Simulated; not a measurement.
# What SiSn2 (model cell, started as cuprite) distorts into, part 2 of 3

Aim: this structure of SiSn2 (model cell, started as cuprite) is to be tested for unstable modes, and one is followed downhill.

DFT PBEsol, scalar-relativistic, plane waves, PAW.

So far, highest frequency on the path or at a solved wavevector (cm⁻¹): step 2 (response at finite wavevector) 363. Also lowest frequency on the path (cm⁻¹): step 2 -108.

The structure was built from a prototype and need not be the compound's stable phase.

## Step 5: Energy along the mode, all amplitudes (two of the runs are shown above)

An imaginary frequency means negative curvature, so the energy should fall and then rise again as anharmonic terms take over.

Numbers from this step:

| Property | Result |
| --- | --- |
| depth at the lowest point sampled | 115.2 meV/atom |
| largest atomic shift at that point | 0.6 Å |

Table of energy from the parent by largest atomic shift:

| largest atomic shift (Å) | energy from the parent (meV/atom) |
| --- | --- |
| 0.000 | 0 |
| 0.040 | -1.16 |
| 0.080 | -4.46 |
| 0.140 | -13.0 |
| 0.220 | -30.8 |
| 0.320 | -59.8 |
| 0.450 | -97.5 |
| 0.600 | -115 |

Displacement at unit largest shift by atom:

| atom | x (Å) | y (Å) | z (Å) | size |
| --- | --- | --- | --- | --- |
| Si1 | 0.000 | -0.204 | -0.204 | 0.288 |
| Si2 | 0.000 | 0.204 | 0.204 | 0.288 |
| Si3 | 0.000 | -0.204 | -0.204 | 0.288 |
| Si4 | 0.000 | 0.204 | 0.204 | 0.288 |
| Sn5 | 0.000 | 0.000 | 0.000 | 0.000 |
| Sn6 | 0.000 | 0.000 | 0.000 | 0.000 |
| Sn7 | 0.000 | 0.707 | 0.707 | 1.000 |
| Sn8 | 0.000 | -0.707 | -0.707 | 1.000 |
| Sn9 | 0.000 | 0.707 | 0.707 | 1.000 |
| Sn10 | 0.000 | -0.707 | -0.707 | 1.000 |
| Sn11 | 0.000 | 0.000 | 0.000 | 0.000 |
| Sn12 | 0.000 | 0.000 | 0.000 | 0.000 |

The lowest of the steps tried is the last one, at 0.6 Å, 115 meV/atom below the parent; the bottom of the well need not coincide with a step.

## Step 6: Relaxing from the distorted cell

Starting from the lowest point found, all atoms and the cell are let go, so that strain and other modes of the same symmetry can join in.

Contents of input.yaml:

```yaml
crystal:
  lattice:
    - [-5.7670116997, 0.0, 0.0]
    - [0.0, -5.7670116997, -5.7670116997]
    - [0.0, -5.7670116997, 5.7670116997]
  atoms:
    - { symbol: Si, position: [0.0, 0.0212473875, 0.0] }
    - { symbol: Si, position: [0.0, 0.4787526125, 0.5] }
    - { symbol: Si, position: [0.5, 0.0212473875, 0.5] }
    - { symbol: Si, position: [0.5, 0.4787526125, 0.0] }
    - { symbol: Sn, position: [0.75, 0.25, 0.5] }
    - { symbol: Sn, position: [0.75, 0.75, 0.0] }
    - { symbol: Sn, position: [0.25, -0.0735674021, 0.25] }
    - { symbol: Sn, position: [0.25, 0.5735674021, 0.75] }
    - { symbol: Sn, position: [0.25, -0.0735674021, 0.75] }
    - { symbol: Sn, position: [0.25, 0.5735674021, 0.25] }
    - { symbol: Sn, position: [0.75, 0.75, 0.5] }
    - { symbol: Sn, position: [0.75, 0.25, 0.0] }
kpoints:
  mp_grid: { grid: [6, 6, 6] }
hamiltonian:
  xc: pbesol
scf:
  occupations: { method: methfessel_paxton, width: 0.2 }
output:
  forces: true
  stress: true
  eigenvalues: true
relax:
  adjacent_minimum: "off"
  f_tol: 0.002
  max_steps: 120
  cell: { stress_tol: 0.03 }
```

Launch:

```
$ dft run input.yaml --threads 8 --pin off --max-ram 14336MiB --backend cpu --events-out ev --progress --plain --runs-dir out
```

Numbers of over 12 decimals in the logs are rounded to 6 here.

The log of the run:

```text
[...]
Crystal: 12 atoms, lattice volume = 383.603 Å³
Basis set: ecut = 420 eV, 7467 PW (Γ), exchange–correlation on 80×120×120 points (8 copies of the dense FFT grid, shifted against one another)
Bands: 77, of which v1, the nominal top of the filled ones, is band 64 counted from 1 (63 counted from 0)
Symmetry: 8 space group operations
[...]
k-points: 64 of 216
[...]
SCF iter   1: F=—  HF=-50075.817255 eV  |F-HF|=—  |Δ(HF+E_count)|=         —  Δρ=3.86e-3  dr2=1.22e-1  ethr=1.77e-3  ⟨swp⟩=8.1  Hψ=20452  notcnv=0
[...]
SCF iter   7: F=-50075.790727 eV  HF=-50075.790727 eV  |F-HF|=4.37e-9  |Δ(HF+E_count)|=   3.18e-7  S|Δr|=    0.00e0  Δρ=3.61e-6  dr2=6.64e-8  ethr=7.81e-11  ⟨swp⟩=12.6  Hψ=25860  notcnv=0
SCF 1 converged in 7 iterations: F = -50075.790727 eV  dr2 = 6.64e-8
[...]
relax step   1: F+E_penalty+E_count = -50075.79072720 eV  Δ(F+E_penalty+E_count) = +0.000e0 eV  max|allowed force component| = 9.734e-1 eV/Å  Δτ_max = 0.0000 Å  P = -0.320 GPa  Ω = 383.603 Å³  (7 SCF iters, dr2 threshold 1.00e-7 eV, accepted)
Crystal: 12 atoms, lattice volume = 365.262 Å³
Basis set: ecut = 420 eV, 7105 PW (Γ), exchange–correlation on 80×120×120 points (8 copies of the dense FFT grid, shifted against one another)
[...]
SCF iter   6: F=-50076.307670 eV  HF=-50076.307670 eV  |F-HF|=3.14e-9  |Δ(HF+E_count)|=   1.93e-7  S|Δr|=    0.00e0  Δρ=9.54e-6  dr2=4.99e-7  ethr=9.37e-10  ⟨swp⟩=9.8  Hψ=25745  notcnv=0
SCF 2 converged in 6 iterations: F = -50076.307670 eV  dr2 = 4.99e-7
[...]
relax step   2: F+E_penalty+E_count = -50076.30767041 eV  Δ(F+E_penalty+E_count) = -5.169e-1 eV  max|allowed force component| = 3.079e-1 eV/Å  Δτ_max = 0.1085 Å  P = +1.276 GPa  Ω = 365.262 Å³  energy of the carried Pulay correction = +3.330e-3 eV  (6 SCF iters, dr2 threshold 1.20e-6 eV, accepted)
Crystal: 12 atoms, lattice volume = 367.883 Å³
Basis set: ecut = 420 eV, 7247 PW (Γ), exchange–correlation on 80×120×120 points (8 copies of the dense FFT grid, shifted against one another)
[...]
SCF iter   6: F=-50076.614861 eV  HF=-50076.614861 eV  |F-HF|=7.51e-8  |Δ(HF+E_count)|=   1.47e-7  S|Δr|=    0.00e0  Δρ=5.50e-6  dr2=2.03e-7  ethr=9.37e-10  ⟨swp⟩=8.6  Hψ=21205  notcnv=0
SCF 3 converged in 6 iterations: F = -50076.614861 eV  dr2 = 2.03e-7
relax step   3: F+E_penalty+E_count = -50076.61486139 eV  Δ(F+E_penalty+E_count) = -3.072e-1 eV  max|allowed force component| = 3.309e-1 eV/Å  Δτ_max = 0.0740 Å  P = +0.634 GPa  Ω = 367.883 Å³  energy of the carried Pulay correction = +2.844e-3 eV  (6 SCF iters, dr2 threshold 1.20e-6 eV, accepted)
[... from here on, the SCF cycles and remarks between the steps are left out ...]
relax step   4: F+E_penalty+E_count = -50077.07102314 eV  Δ(F+E_penalty+E_count) = -4.562e-1 eV  max|allowed force component| = 2.523e-1 eV/Å  Δτ_max = 0.1291 Å  P = +0.102 GPa  Ω = 367.500 Å³  energy of the carried Pulay correction = +2.915e-3 eV  (6 SCF iters, dr2 threshold 1.20e-6 eV, accepted)
relax step   5: F+E_penalty+E_count = -50077.53904856 eV  Δ(F+E_penalty+E_count) = -4.680e-1 eV  max|allowed force component| = 2.613e-1 eV/Å  Δτ_max = 0.1266 Å  P = +0.012 GPa  Ω = 360.398 Å³  energy of the carried Pulay correction = +4.241e-3 eV  (6 SCF iters, dr2 threshold 1.20e-6 eV, accepted)
relax step   6: F+E_penalty+E_count = -50077.90335167 eV  Δ(F+E_penalty+E_count) = -3.643e-1 eV  max|allowed force component| = 1.790e-1 eV/Å  Δτ_max = 0.1272 Å  P = +0.096 GPa  Ω = 352.495 Å³  energy of the carried Pulay correction = +5.746e-3 eV  (6 SCF iters, dr2 threshold 1.20e-6 eV, accepted)
relax step   7: F+E_penalty+E_count = -50077.93377519 eV  Δ(F+E_penalty+E_count) = -3.042e-2 eV  max|allowed force component| = 1.913e-1 eV/Å  Δτ_max = 0.1538 Å  P = +0.368 GPa  Ω = 343.170 Å³  energy of the carried Pulay correction = +7.565e-3 eV  (6 SCF iters, dr2 threshold 1.20e-6 eV, accepted)
relax step   8: F+E_penalty+E_count = -50078.13830759 eV  Δ(F+E_penalty+E_count) = -2.045e-1 eV  max|allowed force component| = 2.353e-1 eV/Å  Δτ_max = 0.1105 Å  P = -0.574 GPa  Ω = 340.594 Å³  energy of the carried Pulay correction = +8.075e-3 eV  (6 SCF iters, dr2 threshold 1.20e-6 eV, accepted)
relax step   9: F+E_penalty+E_count = -50078.26363308 eV  Δ(F+E_penalty+E_count) = -1.253e-1 eV  max|allowed force component| = 2.409e-1 eV/Å  Δτ_max = 0.1510 Å  P = +0.459 GPa  Ω = 325.949 Å³  energy of the carried Pulay correction = +1.105e-2 eV  (6 SCF iters, dr2 threshold 1.20e-6 eV, accepted)
relax step  10: F+E_penalty+E_count = -50078.44199421 eV  Δ(F+E_penalty+E_count) = -1.784e-1 eV  max|allowed force component| = 1.872e-1 eV/Å  Δτ_max = 0.1957 Å  P = -0.934 GPa  Ω = 326.983 Å³  energy of the carried Pulay correction = +1.084e-2 eV  (6 SCF iters, dr2 threshold 1.20e-6 eV, accepted)
relax step  11: F+E_penalty+E_count = -50078.61771565 eV  Δ(F+E_penalty+E_count) = -1.757e-1 eV  max|allowed force component| = 3.709e-1 eV/Å  Δτ_max = 0.1984 Å  P = +0.656 GPa  Ω = 312.347 Å³  energy of the carried Pulay correction = +1.392e-2 eV  (6 SCF iters, dr2 threshold 1.20e-6 eV, accepted)
relax step  12: F+E_penalty+E_count = -50078.84258415 eV  Δ(F+E_penalty+E_count) = -2.249e-1 eV  max|allowed force component| = 1.549e-1 eV/Å  Δτ_max = 0.1942 Å  P = +0.969 GPa  Ω = 306.010 Å³  energy of the carried Pulay correction = +1.530e-2 eV  (7 SCF iters, dr2 threshold 1.20e-6 eV, accepted)
relax step  13: F+E_penalty+E_count = -50078.72308115 eV  Δ(F+E_penalty+E_count) = +1.195e-1 eV  max|allowed force component| = 3.595e-1 eV/Å  Δτ_max = 0.1954 Å  P = +1.054 GPa  Ω = 300.843 Å³  energy of the carried Pulay correction = +1.645e-2 eV  (6 SCF iters, dr2 threshold 1.20e-6 eV, rejected (line search))
relax step  14: F+E_penalty+E_count = -50078.88293861 eV  Δ(F+E_penalty+E_count) = -4.035e-2 eV  max|allowed force component| = 5.773e-2 eV/Å  Δτ_max = 0.0340 Å  P = -0.854 GPa  Ω = 312.425 Å³  energy of the carried Pulay correction = +1.391e-2 eV  (10 SCF iters, accepted)
relax step  15: F+E_penalty+E_count = -50078.91746994 eV  Δ(F+E_penalty+E_count) = -3.453e-2 eV  max|allowed force component| = 1.086e-2 eV/Å  Δτ_max = 0.0431 Å  P = +0.089 GPa  Ω = 307.023 Å³  energy of the carried Pulay correction = +1.508e-2 eV  (5 SCF iters, dr2 threshold 1.20e-6 eV, accepted)
relax step  16: F+E_penalty+E_count = -50078.92214237 eV  Δ(F+E_penalty+E_count) = -4.672e-3 eV  max|allowed force component| = 1.090e-2 eV/Å  Δτ_max = 0.0059 Å  P = +0.149 GPa  Ω = 306.822 Å³  energy of the carried Pulay correction = +1.512e-2 eV  (5 SCF iters, dr2 threshold 3.53e-7 eV, accepted)
relax step  17: F+E_penalty+E_count = -50078.92263714 eV  Δ(F+E_penalty+E_count) = -4.948e-4 eV  max|allowed force component| = 2.903e-3 eV/Å  Δτ_max = 0.0029 Å  P = -0.004 GPa  Ω = 307.685 Å³  energy of the carried Pulay correction = +1.494e-2 eV  (4 SCF iters, dr2 threshold 1.49e-7 eV, accepted)
relax step  18: F+E_penalty+E_count = -50078.92264755 eV  Δ(F+E_penalty+E_count) = -1.041e-5 eV  max|allowed force component| = 1.196e-3 eV/Å  Δτ_max = 0.0010 Å  P = -0.000 GPa  Ω = 307.697 Å³  energy of the carried Pulay correction = +1.493e-2 eV  (5 SCF iters, dr2 threshold 5.27e-10 eV, accepted)
relax step  19: F+E_penalty+E_count = -50079.28419091 eV  Δ(F+E_penalty+E_count) = -3.615e-1 eV  max|allowed force component| = 1.883e-2 eV/Å  Δτ_max = 0.0000 Å  P = +1.388 GPa  Ω = 307.697 Å³  stress off target by 4.11e0 GPa  SCF on the basis re-selected at this cell (its energy is not comparable with the rows above)  (9 SCF iters)
relax step  20: F+E_penalty+E_count = -50079.37500142 eV  Δ(F+E_penalty+E_count) = -9.081e-2 eV  max|allowed force component| = 1.534e-1 eV/Å  Δτ_max = 0.0695 Å  P = -0.054 GPa  Ω = 315.634 Å³  energy of the carried Pulay correction = -1.736e-3 eV  (6 SCF iters, dr2 threshold 1.20e-6 eV, accepted)
relax step  21: F+E_penalty+E_count = -50079.45654154 eV  Δ(F+E_penalty+E_count) = -8.154e-2 eV  max|allowed force component| = 4.272e-2 eV/Å  Δτ_max = 0.0870 Å  P = -0.013 GPa  Ω = 315.001 Å³  energy of the carried Pulay correction = -1.622e-3 eV  (6 SCF iters, dr2 threshold 1.20e-6 eV, accepted)
relax step  22: F+E_penalty+E_count = -50079.46391330 eV  Δ(F+E_penalty+E_count) = -7.372e-3 eV  max|allowed force component| = 3.115e-2 eV/Å  Δτ_max = 0.0391 Å  P = +0.110 GPa  Ω = 313.787 Å³  energy of the carried Pulay correction = -1.406e-3 eV  (6 SCF iters, dr2 threshold 2.45e-7 eV, accepted)
relax step  23: F+E_penalty+E_count = -50079.46814784 eV  Δ(F+E_penalty+E_count) = -4.235e-3 eV  max|allowed force component| = 2.042e-3 eV/Å  Δτ_max = 0.0141 Å  P = -0.011 GPa  Ω = 314.635 Å³  energy of the carried Pulay correction = -1.564e-3 eV  (5 SCF iters, dr2 threshold 1.17e-7 eV, accepted)
relax step  24: F+E_penalty+E_count = -50079.46818269 eV  Δ(F+E_penalty+E_count) = -3.485e-5 eV  max|allowed force component| = 3.614e-4 eV/Å  Δτ_max = 0.0005 Å  P = -0.000 GPa  Ω = 314.594 Å³  energy of the carried Pulay correction = -1.556e-3 eV  (5 SCF iters, dr2 threshold 4.30e-9 eV, accepted)
Basis set: ecut = 420 eV, 6187 PW (Γ), exchange–correlation on 64×160×90 points (8 copies of the dense FFT grid, shifted against one another)
[...]
SCF iter   5: F=-50079.470469 eV  HF=-50079.470469 eV  |F-HF|=4.37e-11  |Δ(HF+E_count)|=  4.80e-10  S|Δr|=    0.00e0  Δρ=6.98e-8  dr2=3.29e-11  ethr=1.00e-12  ⟨swp⟩=6.1  Hψ=23488  notcnv=0
SCF 25 converged in 5 iterations: F = -50079.470469 eV  dr2 = 3.29e-11
relax step  25: F+E_penalty+E_count = -50079.47046923 eV  Δ(F+E_penalty+E_count) = -2.287e-3 eV  max|allowed force component| = 3.623e-4 eV/Å  Δτ_max = 0.0000 Å  P = +0.000 GPa  Ω = 314.594 Å³  stress off target by 1.06e-2 GPa  SCF on the basis re-selected at this cell (its energy is not comparable with the rows above)  (5 SCF iters)
[...]
SCF converged after 5 iterations
[...]
Free energy (F): -50079.470469 eV
[...]
Internal energy: -50079.475683 eV  (E = F + TS)
E sigma→0 (E₀):  -50079.471773 eV
Entropy (-TS):   0.005214 eV (0.435 meV/atom)
Fermi energy:    8.817501 eV
Step filling:    the computed levels leave a gap of 0.0102 eV = 0.1 smearing widths at the electron count; against every level under it full and every level over it empty, smearing changes F+E_penalty+E_count by +2.325 meV and its σ→0 estimate by +1.022 meV
[...]
--- Forces (eV/Å), atoms counted from 1 ---
  atom   1  Si     0.00036228    -0.00035816    -0.00035816
  atom   2  Si     0.00036228     0.00035816     0.00035816
  atom   3  Si    -0.00036228    -0.00035816    -0.00035816
  atom   4  Si    -0.00036228     0.00035816     0.00035816
  atom   5  Sn     0.00000000    -0.00000000     0.00000000
  atom   6  Sn    -0.00000000     0.00000000     0.00000000
  atom   7  Sn     0.00000000     0.00013213     0.00013213
  atom   8  Sn     0.00000000    -0.00013213    -0.00013213
  atom   9  Sn     0.00000000     0.00013213     0.00013213
  atom  10  Sn     0.00000000    -0.00013213    -0.00013213
  atom  11  Sn     0.00000000     0.00000000    -0.00000000
  atom  12  Sn     0.00000000     0.00000000     0.00000000
  max |Σ_I F_I| component: 8.67e-19 eV/Å
--- Stress (GPa, compression-positive) ---
       -0.007863      -0.000000       0.000000
       -0.000000       0.004519       0.006038
        0.000000       0.006038       0.004519
  P = ⅓ Tr σ = 0.0004 GPa (0.004 kbar)
--- Band table (eV; the first three rows and the last of 64) ---
  k-point 0: bands = [... 60 lower, 8.1505, 8.4483, 8.7188, 8.8839, 8.9918, 9.1935, 9.2115, 9.3795, ... 9 higher]
  k-point 1: bands = [... 60 lower, 8.1167, 8.1199, 8.2371, 8.2610, 9.0971, 9.0979, 9.4533, 9.9617, ... 9 higher]
  k-point 2: bands = [... 60 lower, 7.7990, 8.4040, 8.5857, 9.0075, 9.3358, 9.3951, 9.4068, 9.5608, ... 9 higher]
  k-point 63: bands = [... 60 lower, 8.2446, 8.2446, 8.2527, 8.2527, 9.0898, 9.0898, 9.4193, 9.4193, ... 9 higher]
--- Relaxed structure (23 steps of the walk, 22 accepted, 2 SCFs on fresh bases) ---
  F+E_penalty+E_count = -50079.47046923 eV   max|allowed force component| = 3.623e-4 eV/Å   (the final SCF, on the basis selected at the relaxed cell)
  cell:  # Å, volume = 314.5939 Å³
    - [-4.577031, 0, 0]
    - [0, -8.009471, -8.009471]
    - [0, -4.290744, 4.290744]
  atoms:
    - { symbol: Si, position: [-0.249966, 0.014501, 0.0] }
    - { symbol: Si, position: [-0.249966, 0.485499, 0.5] }
    - { symbol: Si, position: [0.749966, 0.014501, 0.5] }
    - { symbol: Si, position: [0.749966, 0.485499, 0.0] }
    - { symbol: Sn, position: [0.75, 0.250000, 0.500000] }
    - { symbol: Sn, position: [0.75, 0.750000, 0.0] }
    - { symbol: Sn, position: [0.25, -0.068752, 0.250000] }
    - { symbol: Sn, position: [0.25, 0.568752, 0.75] }
    - { symbol: Sn, position: [0.25, -0.068752, 0.750000] }
    - { symbol: Sn, position: [0.25, 0.568752, 0.250000] }
    - { symbol: Sn, position: [0.75, 0.750000, 0.5] }
    - { symbol: Sn, position: [0.75, 0.250000, 0.0] }
```

It took 8 min on 8 threads of Arm Neoverse V2, shared host; peak memory 2.5 GiB.

The steps of the relaxation (22 of 25):

| step | energy less that of the first step (eV) | largest force component (eV/Å) | pressure (GPa) | volume (Å³) |
| --- | --- | --- | --- | --- |
| 1 | 0.0000 | 0.9734 | -0.32 | 383.60 |
| 2 | -0.5169 | 0.3079 | 1.28 | 365.26 |
| 3 | -0.8241 | 0.3309 | 0.63 | 367.88 |
| 4 | -1.2803 | 0.2523 | 0.10 | 367.50 |
| 6 | -2.1126 | 0.1790 | 0.10 | 352.50 |
| 7 | -2.1430 | 0.1913 | 0.37 | 343.17 |
| 8 | -2.3476 | 0.2353 | -0.57 | 340.59 |
| 9 | -2.4729 | 0.2409 | 0.46 | 325.95 |
| 10 | -2.6513 | 0.1872 | -0.93 | 326.98 |
| 11 | -2.8270 | 0.3709 | 0.66 | 312.35 |
| 12 | -3.0519 | 0.1549 | 0.97 | 306.01 |
| 14 | -3.0922 | 0.0577 | -0.85 | 312.43 |
| 15 | -3.1267 | 0.0109 | 0.09 | 307.02 |
| 16 | -3.1314 | 0.0109 | 0.15 | 306.82 |
| 17 | -3.1319 | 0.0029 | 0.00 | 307.69 |
| 18 | -3.1319 | 0.0012 | 0.00 | 307.70 |
| 19* | -3.4935 | 0.0188 | 1.39 | 307.70 |
| 20 | -3.5843 | 0.1534 | -0.05 | 315.63 |
| 22 | -3.6732 | 0.0312 | 0.11 | 313.79 |
| 23 | -3.6774 | 0.0020 | -0.01 | 314.63 |
| 24 | -3.6775 | 0.0004 | 0.00 | 314.59 |
| 25* | -3.6797 | 0.0004 | 0.00 | 314.59 |

Relaxation steps marked * repeat the geometry before them on a plane-wave basis chosen anew for their cell, so energy and pressure can jump there. Other such steps can lie between the rows shown. Relaxation step 13 was tried and not accepted.

The run keeps the 8 symmetry operations that it works with, so distortions that break them were not tested.

| cell as run | before | after | change |
| --- | --- | --- | --- |
| a (Å) | 5.767 | 4.577 | -20.6 % |
| b (Å) | 8.156 | 11.327 | +38.9 % |
| c (Å) | 8.156 | 6.068 | -25.6 % |
| volume (Å³/atom) | 31.97 | 26.22 | -18.0 % |

The atoms that moved most (Å, as changes of fractional coordinates times the final cell):

| atom | dx | dy | dz | length |
| --- | --- | --- | --- | --- |
| Si1 | 1.144 | 0.054 | 0.054 | 1.147 |
| Si2 | 1.144 | -0.054 | -0.054 | 1.147 |
| Si4 | -1.144 | -0.054 | -0.054 | 1.147 |
| Si3 | -1.144 | 0.054 | 0.054 | 1.147 |
| Sn10 | 0.000 | 0.039 | 0.039 | 0.055 |
| Sn9 | 0.000 | -0.039 | -0.039 | 0.055 |
| Sn8 | 0.000 | 0.039 | 0.039 | 0.055 |
| Sn7 | 0.000 | -0.039 | -0.039 | 0.055 |

The relaxed structure:

```xyz
12
Lattice="-4.5770 0.0000 0.0000 0.0000 -8.0095 -8.0095 0.0000 -4.2907 4.2907" Properties=species:S:1:pos:R:3 pbc="T T T"
Si    1.1441   -0.1161   -0.1161
Si    1.1441   -6.0340   -1.7432
Si   -3.4326   -2.2615    2.0292
Si   -3.4326   -3.8886   -3.8886
Sn   -3.4328   -4.1477    0.1430
Sn   -3.4328   -6.0071   -6.0071
Sn   -1.1443   -0.5220    1.6234
Sn   -1.1443   -7.7735   -1.3373
Sn   -1.1443   -2.6674    3.7687
Sn   -1.1443   -5.6281   -3.4827
Sn   -3.4328   -8.1525   -3.8617
Sn   -3.4328   -2.0024   -2.0024
```

This step gave:

- pressure: 3.92e-4 GPa
- volume per atom: 26.22 Å³

The distorted start has space group Pccm; the relaxation ends in Pmmm.

[end of part 2 of 3]

[Logs are printed without paths, hosts, clocks, repeated set-up lines and the standing remarks that a program may print on its own settings, such as how far it seeks lower states.]

[Hosts, paths, dates, database ids (printed as entryN), source tags and the programs' standing remarks are cut or masked in the printed files.]
